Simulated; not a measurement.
# TiSe2 monolayer (2H): optical mode 2 A1' against strain, fitted and tested on a withheld row

System: TiSe2 monolayer (2H), 1 Ti and 2 Se in the cell. From the study “TiSe2 monolayer (2H): modes against biaxial strain in the plane of the sheet”.

Method: DFT PBE, scalar-relativistic, plane waves, PAW; PAW set soft_1. Settings shared by all rows: cutoff 420 eV. These are harmonic frequencies at zero temperature: anharmonic shifts, linewidths and thermal expansion are left out. The starting cell was built on a prototype and not taken from a measurement. Only the zone centre was solved, so an instability at another wavevector cannot show here. In a sheet the LO-TO splitting vanishes at the zone centre, so no such term is missing here.

Optical modes are counted from below at rest and tracked from member to member by their patterns, and modes that stay within 0.3 cm⁻¹ of each other stand once; labels, where given, are those at rest; the cell is clamped and the atoms are relaxed.

The table, with one value held back:

| strain (%) | optical mode 2 A1' (cm⁻¹) |
| --- | --- |
| -3 | 215.56 |
| -2 | 214.34 |
| -1 | 213.12 |
| 0 | 211.88 |
| 1 | 210.67 |
| 2 | 209.46 |
| 3 | 208.26 |
| 4 | 207.09 |
| 5 | ? |

Q: Fit the rows given and predict the optical mode 2 A1' at strain = 5 %.

**Law.** A mode that keeps its pattern shifts smoothly with strain, linearly at first; a cubic holds the slope and its change. In symbols, ω = c0 + c1 x + c2 x² + c3 x³, x in %, with optical mode 2 A1' in cm⁻¹.

**Fit.** Least squares on 8 rows gives c0 = 211.888, c1 = -1.2245, c2 = 0.0025649 and c3 = 9.0909e-4.

| strain (%) | computed | fit | computed − fit |
| --- | --- | --- | --- |
| -3 | 215.56 | 215.560 | 0.000 |
| -2 | 214.34 | 214.340 | 0.000 |
| -1 | 213.12 | 213.114 | 0.006 |
| 0 | 211.88 | 211.888 | -0.008 |
| 1 | 210.67 | 210.667 | 0.003 |
| 2 | 209.46 | 209.457 | 0.003 |
| 3 | 208.26 | 208.262 | -0.002 |
| 4 | 207.09 | 207.089 | 0.001 |

At zero strain the mode shifts by -1.22 cm⁻¹, or -0.578 %, for each percent of strain.

**Prediction.** At strain = 5 % the law predicts 205.943 cm⁻¹. The computed value is 205.91 cm⁻¹, 0.033 below the prediction (under 0.1 % of it). The row lies beyond the fitted rows, so this is an extrapolation. The miss is 8.4 times the rms residual of the fit, 0.004.

Measured cost of this study's runs, whether or not they are used above (PBE, TiSe2, 3 atoms, cutoff 420 eV), all on 4 threads of Arm Neoverse V1, shared host:

| run | k-mesh | runs | wall time |
| --- | --- | --- | --- |
| cell relaxation | 6×6×1 | 1 | 13 s |
| cell relaxation | 9×9×1 | 2 | 16 to 20 s each |
| DFPT phonons | 9×9×1 | 9 | 46 to 69 s each |
| relaxation of atoms | 9×9×1 | 8 | 12 to 16 s each |

[Hosts, paths, dates, database ids (printed as entryN), source tags and the programs' standing remarks are cut or masked in the printed files.]
